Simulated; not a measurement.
# 2H-MoS2 bilayer, 2H (AA'): dipole of the cell against applied field, fitted and tested on a withheld row

System: 2H-MoS2 bilayer, 2H (AA'), 4 S and 2 Mo in the cell. Cell as run: a = 3.152, b = 3.152, c = 27.195 Å, angles 90.0, 90.0, 120.0°, 6 atoms. From the study “2H-MoS2 bilayer (2H stacking) in a perpendicular field”.

Method: plane-wave DFT, PBE-D3(BJ), built-in PAW; response to a field along the normal, atoms held. The program's warnings: xc potential rough in thin density. Semilocal functionals give gaps that are too small, and excitons are not included. Spin-orbit coupling is left out, which matters for the bands of elements this heavy.

The table, with one value held back:

| applied field (V/Å) | dipole of the cell (e·Å) |
| --- | --- |
| -0.4 | -0.1963 |
| -0.3 | -0.1472 |
| -0.2 | ? |
| -0.1 | -0.0490 |
| -0.05 | -0.0245 |
| 0 | 0.0000 |
| 0.05 | 0.0245 |
| 0.1 | 0.0490 |
| 0.2 | 0.0981 |
| 0.3 | 0.1472 |
| 0.4 | 0.1963 |

**Question.** What dipole of the cell should the row at applied field = -0.2 V/Å hold? Fit a suitable law to the other rows.

**Law.** In a weak field the induced dipole is proportional to the field, so the points should lie on a straight line whose intercept is the permanent dipole. In symbols, p = c0 + c1 F, with dipole of the cell in e·Å.

**Fit.** Least squares on 10 rows: the means are 0.02 for F and 0.00981 for the value; the sums about the means are Sxx = 0.561 and Sxy = 0.275268. So c1 = Sxy/Sxx = 0.490674 and c0 = 0.00981 − c1 × 0.02 = -3.4759e-6.

| applied field (V/Å) | computed | fit | computed − fit |
| --- | --- | --- | --- |
| -0.4 | -0.1963 | -0.19627 | -0.00003 |
| -0.3 | -0.1472 | -0.14721 | 0.00001 |
| -0.1 | -0.0490 | -0.04907 | 0.00007 |
| -0.05 | -0.0245 | -0.02454 | 0.00004 |
| 0 | 0.0000 | 0.00000 | 0.00000 |
| 0.05 | 0.0245 | 0.02453 | -0.00003 |
| 0.1 | 0.0490 | 0.04906 | -0.00006 |
| 0.2 | 0.0981 | 0.09813 | -0.00003 |
| 0.3 | 0.1472 | 0.14720 | 0.00000 |
| 0.4 | 0.1963 | 0.19627 | 0.00003 |

The slope, 0.491 e Å²/V, is the response of the cell; times 14.40 eV Å it is a polarisability volume α of 7.07 Å³. Over the cell's area of 8.603 Å², 4πα/A = 10.3 Å, which in a slab model is d (1 − 1/ε).

**Prediction.** At applied field = -0.2 V/Å the law predicts -0.09814 e·Å. The computed value is -0.0981 e·Å, within one unit of its last digit of the prediction. The row lies between fitted rows, so this is an interpolation. The miss is of the size of the rounding of the printed values.

Measured cost of this study's runs, whether or not they are used above (PBE-D3(BJ), MoS2, 6 atoms, k-mesh 18×18×1, cutoff 420 eV), all on 2 threads of Intel Xeon at 2.50GHz (Skylake/Cascade Lake), shared host:

| run | runs | wall time |
| --- | --- | --- |
| SCF, bands and DOS | 1 | 50 s |
| SCF and bands | 10 | 46 to 55 s each |

[Hosts, paths, dates, database ids (printed as entryN), source tags and the programs' standing remarks are cut or masked in the printed files.]

[Maps of the electrostatic potential energy from the program leave out the sawtooth potential of an applied field or a dipole correction, so their vacuum need not be flat; planar profiles and work functions include it.]
